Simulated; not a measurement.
# A frame of liquid 80GeO2-20CaO (mol %) from 3000 K (98 atoms): where an added charge goes, part 2 of 5

Aim: add and remove one electron in a frame of liquid 80GeO2-20CaO (mol %) from 3000 K (98 atoms), with atoms held and relaxed, and read trapping energy and localisation.

Kohn-Sham DFT, revPBE, PAW (set soft_2), plane waves.

The cell: 28 Ge, 7 Ca and 63 O. The network of bonds at the start is that of the classical potential that made the cell. Only the Γ point is sampled, in a cell whose shortest periodic width is 11 Å. The liquid is relaxed first.

So far. Step 2 (Single point at the start): The r.m.s. force at the start is 2.5 eV/Å.

### Step 3. Relaxation

The atoms are relaxed in the fixed cell, aiming at the force tolerance of the input.

Input file input.yaml:

```yaml
crystal:
  lattice:
    - [11.4603, 0.0, 0.0]
    - [0.0, 11.4603, 0.0]
    - [0.0, 0.0, 11.4603]
  atoms:
    [... the 98 atom lines of step 2 ...]
kpoints:
  mp_grid: { grid: [1, 1, 1] }
hamiltonian:
  xc: revpbe
scf:
  occupations: { method: gaussian, width: 0.025 }
output:
  forces: true
relax:
  f_tol: 0.06
  max_steps: 150
```

Command:

```sh
> dft run input.yaml --threads 4 --pin off --max-ram 8192MiB --backend cpu --events-out ev --progress --plain --runs-dir out
```

Numbers of over 12 decimals in the logs are rounded to 6 here.

Output:

```text
[...]
Crystal: 98 atoms, lattice volume = 1505.178 Å³
Basis set: ecut = 420 eV, 29423 PW (Γ), exchange–correlation on 160×160×160 points (8 copies of the dense FFT grid, shifted against one another)
Bands: 518, of which v1, the nominal top of the filled ones, is band 420 counted from 1 (419 counted from 0)
Symmetry: 1 space group operations
[...]
k-points: 1
[...]
SCF iter   1: F=—  HF=-168910.600017 eV  |F-HF|=—  |Δ(HF+E_count)|=         —  Δρ=7.69e-3  dr2=1.46e0  ethr=1.77e-3  ⟨swp⟩=6.0  Hψ=2067  notcnv=0  defer=75
[...]
SCF iter  13: F=—  HF=-168910.420703 eV  |F-HF|=—  |Δ(HF+E_count)|=   1.26e-5  Δρ=9.79e-5  dr2=1.94e-4  ethr=5.28e-8  ⟨swp⟩=2.0  Hψ=598  notcnv=0  defer=90
SCF iter  14: F=-168910.420643 eV  HF=-168910.420705 eV  |F-HF|=6.17e-5  |Δ(HF+E_count)|=   1.85e-6  Δρ=6.34e-5  dr2=8.16e-5  ethr=1.07e-8  ⟨swp⟩=2.0  Hψ=1239  notcnv=0
SCF 1 converged in 14 iterations: F = -168910.420643 eV  dr2 = 8.16e-5
[...]
relax step   1: F+E_penalty+E_count = -168910.42064298 eV  Δ(F+E_penalty+E_count) = +0.000e0 eV  max|allowed force component| = 9.680e0 eV/Å  Δτ_max = 0.0000 Å  (14 SCF iters, dr2 threshold 9.00e-5 eV, accepted)
[...]
relax step   2: F+E_penalty+E_count = -168928.04738947 eV  Δ(F+E_penalty+E_count) = -1.763e1 eV  max|allowed force component| = 4.701e0 eV/Å  Δτ_max = 0.1978 Å  (15 SCF iters, dr2 threshold 1.00e-4 eV, accepted)
[...]
relax step   3: F+E_penalty+E_count = -168939.64156966 eV  Δ(F+E_penalty+E_count) = -1.159e1 eV  max|allowed force component| = 1.411e0 eV/Å  Δτ_max = 0.1949 Å  (10 SCF iters, dr2 threshold 1.00e-4 eV, accepted)
relax step   4: F+E_penalty+E_count = -168943.68320135 eV  Δ(F+E_penalty+E_count) = -4.042e0 eV  max|allowed force component| = 1.051e0 eV/Å  Δτ_max = 0.1949 Å  (8 SCF iters, dr2 threshold 1.00e-4 eV, accepted)
relax step   5: F+E_penalty+E_count = -168945.83335118 eV  Δ(F+E_penalty+E_count) = -2.150e0 eV  max|allowed force component| = 7.446e-1 eV/Å  Δτ_max = 0.1968 Å  (8 SCF iters, dr2 threshold 9.95e-5 eV, accepted)
relax step   6: F+E_penalty+E_count = -168947.38764969 eV  Δ(F+E_penalty+E_count) = -1.554e0 eV  max|allowed force component| = 6.193e-1 eV/Å  Δτ_max = 0.1986 Å  (8 SCF iters, dr2 threshold 1.00e-4 eV, accepted)
relax step   7: F+E_penalty+E_count = -168948.70062800 eV  Δ(F+E_penalty+E_count) = -1.313e0 eV  max|allowed force component| = 5.626e-1 eV/Å  Δτ_max = 0.1926 Å  (8 SCF iters, dr2 threshold 1.00e-4 eV, accepted)
relax step   8: F+E_penalty+E_count = -168949.48067385 eV  Δ(F+E_penalty+E_count) = -7.800e-1 eV  max|allowed force component| = 4.517e-1 eV/Å  Δτ_max = 0.1952 Å  (7 SCF iters, dr2 threshold 1.00e-4 eV, accepted)
relax step   9: F+E_penalty+E_count = -168950.05895412 eV  Δ(F+E_penalty+E_count) = -5.783e-1 eV  max|allowed force component| = 3.796e-1 eV/Å  Δτ_max = 0.1961 Å  (7 SCF iters, dr2 threshold 1.00e-4 eV, accepted)
relax step  10: F+E_penalty+E_count = -168950.60312947 eV  Δ(F+E_penalty+E_count) = -5.442e-1 eV  max|allowed force component| = 3.740e-1 eV/Å  Δτ_max = 0.2000 Å  (7 SCF iters, dr2 threshold 9.29e-5 eV, accepted)
relax step  11: F+E_penalty+E_count = -168951.06516626 eV  Δ(F+E_penalty+E_count) = -4.620e-1 eV  max|allowed force component| = 4.061e-1 eV/Å  Δτ_max = 0.1988 Å  (8 SCF iters, dr2 threshold 9.88e-5 eV, accepted)
relax step  12: F+E_penalty+E_count = -168951.41907583 eV  Δ(F+E_penalty+E_count) = -3.539e-1 eV  max|allowed force component| = 3.682e-1 eV/Å  Δτ_max = 0.2000 Å  (6 SCF iters, dr2 threshold 1.00e-4 eV, accepted)
relax step  13: F+E_penalty+E_count = -168951.76094667 eV  Δ(F+E_penalty+E_count) = -3.419e-1 eV  max|allowed force component| = 3.441e-1 eV/Å  Δτ_max = 0.1946 Å  (6 SCF iters, dr2 threshold 1.00e-4 eV, accepted)
relax step  14: F+E_penalty+E_count = -168952.10435014 eV  Δ(F+E_penalty+E_count) = -3.434e-1 eV  max|allowed force component| = 5.702e-1 eV/Å  Δτ_max = 0.1957 Å  (6 SCF iters, dr2 threshold 9.73e-5 eV, accepted)
relax step  15: F+E_penalty+E_count = -168952.52582117 eV  Δ(F+E_penalty+E_count) = -4.215e-1 eV  max|allowed force component| = 5.991e-1 eV/Å  Δτ_max = 0.2000 Å  (8 SCF iters, dr2 threshold 1.00e-4 eV, accepted)
relax step  16: F+E_penalty+E_count = -168952.94005504 eV  Δ(F+E_penalty+E_count) = -4.142e-1 eV  max|allowed force component| = 4.287e-1 eV/Å  Δτ_max = 0.1951 Å  (8 SCF iters, dr2 threshold 1.00e-4 eV, accepted)
relax step  17: F+E_penalty+E_count = -168953.29188411 eV  Δ(F+E_penalty+E_count) = -3.518e-1 eV  max|allowed force component| = 4.281e-1 eV/Å  Δτ_max = 0.2000 Å  (7 SCF iters, dr2 threshold 9.41e-5 eV, accepted)
relax step  18: F+E_penalty+E_count = -168953.61257974 eV  Δ(F+E_penalty+E_count) = -3.207e-1 eV  max|allowed force component| = 3.561e-1 eV/Å  Δτ_max = 0.1962 Å  (8 SCF iters, dr2 threshold 9.39e-5 eV, accepted)
relax step  19: F+E_penalty+E_count = -168953.87445542 eV  Δ(F+E_penalty+E_count) = -2.619e-1 eV  max|allowed force component| = 2.138e-1 eV/Å  Δτ_max = 0.2000 Å  (8 SCF iters, dr2 threshold 8.77e-5 eV, accepted)
relax step  20: F+E_penalty+E_count = -168954.10121848 eV  Δ(F+E_penalty+E_count) = -2.268e-1 eV  max|allowed force component| = 3.498e-1 eV/Å  Δτ_max = 0.1953 Å  (8 SCF iters, dr2 threshold 1.65e-5 eV, accepted)
relax step  21: F+E_penalty+E_count = -168954.32051825 eV  Δ(F+E_penalty+E_count) = -2.193e-1 eV  max|allowed force component| = 4.192e-1 eV/Å  Δτ_max = 0.1951 Å  (7 SCF iters, dr2 threshold 4.41e-5 eV, accepted)
relax step  22: F+E_penalty+E_count = -168954.59361841 eV  Δ(F+E_penalty+E_count) = -2.731e-1 eV  max|allowed force component| = 3.588e-1 eV/Å  Δτ_max = 0.2000 Å  (8 SCF iters, dr2 threshold 1.00e-4 eV, accepted)
relax step  23: F+E_penalty+E_count = -168954.78726010 eV  Δ(F+E_penalty+E_count) = -1.936e-1 eV  max|allowed force component| = 5.401e-1 eV/Å  Δτ_max = 0.1956 Å  (8 SCF iters, dr2 threshold 9.43e-5 eV, accepted)
relax step  24: F+E_penalty+E_count = -168954.98584232 eV  Δ(F+E_penalty+E_count) = -1.986e-1 eV  max|allowed force component| = 2.156e-1 eV/Å  Δτ_max = 0.2000 Å  (8 SCF iters, dr2 threshold 1.00e-4 eV, accepted)
relax step  25: F+E_penalty+E_count = -168955.11432005 eV  Δ(F+E_penalty+E_count) = -1.285e-1 eV  max|allowed force component| = 2.350e-1 eV/Å  Δτ_max = 0.1951 Å  (9 SCF iters, dr2 threshold 7.41e-6 eV, accepted)
relax step  26: F+E_penalty+E_count = -168955.33411857 eV  Δ(F+E_penalty+E_count) = -2.198e-1 eV  max|allowed force component| = 3.735e-1 eV/Å  Δτ_max = 0.2000 Å  (9 SCF iters, dr2 threshold 8.80e-6 eV, accepted)
relax step  27: F+E_penalty+E_count = -168955.18073724 eV  Δ(F+E_penalty+E_count) = +1.534e-1 eV  max|allowed force component| = 3.239e0 eV/Å  Δτ_max = 0.1948 Å  (8 SCF iters, dr2 threshold 1.00e-4 eV, rejected (line search))
relax step  28: F+E_penalty+E_count = -168955.47016780 eV  Δ(F+E_penalty+E_count) = -1.360e-1 eV  max|allowed force component| = 8.115e-1 eV/Å  Δτ_max = 0.0942 Å  (10 SCF iters, accepted)
relax step  29: F+E_penalty+E_count = -168955.60515467 eV  Δ(F+E_penalty+E_count) = -1.350e-1 eV  max|allowed force component| = 2.345e-1 eV/Å  Δτ_max = 0.0973 Å  (6 SCF iters, dr2 threshold 1.00e-4 eV, accepted)
relax step  30: F+E_penalty+E_count = -168955.72879635 eV  Δ(F+E_penalty+E_count) = -1.236e-1 eV  max|allowed force component| = 1.026e0 eV/Å  Δτ_max = 0.1457 Å  (8 SCF iters, dr2 threshold 4.59e-6 eV, accepted)
relax step  31: F+E_penalty+E_count = -168955.92439349 eV  Δ(F+E_penalty+E_count) = -1.956e-1 eV  max|allowed force component| = 5.450e-1 eV/Å  Δτ_max = 0.2000 Å  (7 SCF iters, dr2 threshold 8.78e-5 eV, accepted)
relax step  32: F+E_penalty+E_count = -168956.01864683 eV  Δ(F+E_penalty+E_count) = -9.425e-2 eV  max|allowed force component| = 1.507e-1 eV/Å  Δτ_max = 0.2000 Å  (7 SCF iters, dr2 threshold 8.39e-5 eV, accepted)
relax step  33: F+E_penalty+E_count = -168956.01320667 eV  Δ(F+E_penalty+E_count) = +5.440e-3 eV  max|allowed force component| = 1.698e-1 eV/Å  Δτ_max = 0.2000 Å  (10 SCF iters, rejected (line search))
relax step  34: F+E_penalty+E_count = -168956.03892088 eV  Δ(F+E_penalty+E_count) = -2.027e-2 eV  max|allowed force component| = 1.022e-1 eV/Å  Δτ_max = 0.0714 Å  (9 SCF iters, accepted)
relax step  35: F+E_penalty+E_count = -168956.03957248 eV  Δ(F+E_penalty+E_count) = -6.516e-4 eV  max|allowed force component| = 1.084e-1 eV/Å  Δτ_max = 0.0943 Å  (9 SCF iters, accepted)
relax step  36: F+E_penalty+E_count = -168956.04488837 eV  Δ(F+E_penalty+E_count) = -5.316e-3 eV  max|allowed force component| = 5.198e-2 eV/Å  Δτ_max = 0.0521 Å  (7 SCF iters, dr2 threshold 5.40e-6 eV, accepted)
[...]
relax step  37: F+E_penalty+E_count = -168956.04488854 eV  Δ(F+E_penalty+E_count) = -1.689e-7 eV  max|allowed force component| = 5.191e-2 eV/Å  Δτ_max = 0.0000 Å  (3 SCF iters, accepted)
SCF converged after 3 iterations
Free energy (F): -168956.044889 eV
[...]
Internal energy: -168956.044889 eV  (E = F + TS)
E sigma→0 (E₀):  -168956.044889 eV
Fermi energy:    5.295560 eV
[...]
Σ components = -168956.044889   (vs F -168956.044889, Δ=0.00e0)
--- Forces (eV/Å), atoms counted from 1 ---
  atom   1  Ge    -0.00486955     0.00552350    -0.00315344
  atom   2  Ge     0.00208996     0.00049712     0.00672980
  atom   3  Ge     0.00835018     0.00150344     0.00099681
  atom   4  Ge    -0.00508630     0.00526150     0.00896189
[...]
atom  98  O     -0.00935175    -0.01604869     0.00140145
  max |Σ_I F_I| component: 1.74e-4 eV/Å
--- Relaxed structure (37 steps of the walk, 35 accepted, 0 SCFs on fresh bases) ---
  F+E_penalty+E_count = -168956.04488854 eV   max|allowed force component| = 5.191e-2 eV/Å
  atoms:
    - { symbol: Ge, position: [0.084706, 0.129784, 0.527199] }
    - { symbol: Ge, position: [0.561576, 0.096267, 0.059831] }
    - { symbol: Ge, position: [0.854677, -0.020322, 0.829777] }
    - { symbol: Ge, position: [0.702212, 1.025095, 0.361671] }
[...]
- { symbol: O, position: [0.562731, 0.816900, 0.601943] }
```

Wall time 12 min (4 threads of Arm Neoverse V1, shared host); peak memory 2.3 GiB; 45 min of CPU time.

The relaxation converged after 37 steps, 45.6 eV below its start, with a largest force component of 0.052 eV/Å.

(Part 2 of 5 ends here.)

[Logs are printed without paths, hosts, clocks, repeated set-up lines and the standing remarks that a program may print on its own settings, such as how far it seeks lower states.]

[Hosts, paths, dates, database ids (printed as entryN), source tags and the programs' standing remarks are cut or masked in the printed files.]
